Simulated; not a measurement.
# Calculated records

## SrGeAu in the AlB2 type: electron–phonon coupling and resistivity

The structure is hexagonal, space group P-6m2 (No. 187). The conventional cell has a = 4.438 Å, b = 4.438 Å, c = 4.293 Å, α = 90.00°, β = 90.00°, γ = 120.00°. Nearest to Sr lie 6 Au at 3.34 Å and 6 Ge at 3.34 Å. Nearest to Ge lie 3 Au at 2.56 Å and 6 Sr at 3.34 Å. Nearest to Au lie 3 Ge at 2.56 Å and 6 Sr at 3.34 Å. Farther neighbours are not listed.

```
Sr Ge Au
1.0
     4.43791    0.00000    0.00000
    -2.21895    3.84334    0.00000
     0.00000    0.00000    4.29345
Sr Ge Au
1 1 1
Direct
  0.00000 0.00000 0.00000
  0.33333 0.66667 0.50000
  0.66667 0.33333 0.50000
```

* method: DFT PBEsol, scalar-relativistic, plane waves, PAW; PAW set soft_1
* program: unnamed code
* settings of one run: cutoff 420 eV, 6×6×6 k-mesh, Methfessel-Paxton occupations, smearing width 0.2 eV, 12×12×12 scattering mesh, 3×3×2 q-mesh, PAW set soft 1
* cost: 8 runs, 25 min in all on 4 threads of Arm Neoverse V2, shared host (the runs of this entry)
* notes: The structure was built from a prototype and need not be the compound’s stable phase. The resistivity is not converged: the component that moves most changes by 27 % between the two finest meshes at 300 K. No spin–orbit coupling, which matters for Au. The structure is a hand-built model. At 800 K the mean free path from ρℓ/ρ falls to about 0.68 nm in the direction where it is shortest, a few atomic spacings, where real metals begin to saturate below the Boltzmann values. In the run quoted no mode is imaginary at the wavevectors of the 3×3×2 mesh; wavevectors off that mesh are interpolated. Only scattering by harmonic phonons counts; impurities, grain boundaries and thermal expansion are left out. The structure was built by hand as an ordered model, and its stability against other phases was not tested.
* run: PBEsol, q 3×3×2, k 6×6×6, scattering 12×12×12 (scattering mesh 12×12×12)
* coupling constant λ: 0.740
* log mean phonon energy ħω_log: 7.19 meV
* states at the Fermi level: 0.668 states/eV/spin/cell
* resistivity at 300 K: 31.8, 31.8, 80.3 μΩ cm (xx, yy, zz)
* Drude plasma energy: 4.65, 4.65, 4.39 eV (xx, yy, zz)
* resistivity times mean free path: 18.1, 18.1, 14.3 × 10⁻¹⁶ Ω m² (xx, yy, zz)
* Hall coefficient at 300 K: 27, 27, 93 (field along x, y, z) × 10⁻¹¹ m³/C
* change between its two finest scattering meshes: λ 12 %, resistivity at 300 K 27 %
* time of that run: 11 min

On the last rung that gave a resistivity at the base settings (q 3×3×2, k 6×6×6, scattering 12×12×12), SrGeAu in the AlB2 type has λ = 0.74 and a phonon-limited resistivity of 47.9 μΩ cm at 300 K.

[Logs are printed without paths, hosts, clocks, repeated set-up lines and the standing remarks that a program may print on its own settings, such as how far it seeks lower states.]

[Hosts, paths, dates, database ids (printed as entryN), source tags and the programs' standing remarks are cut or masked in the printed files.]
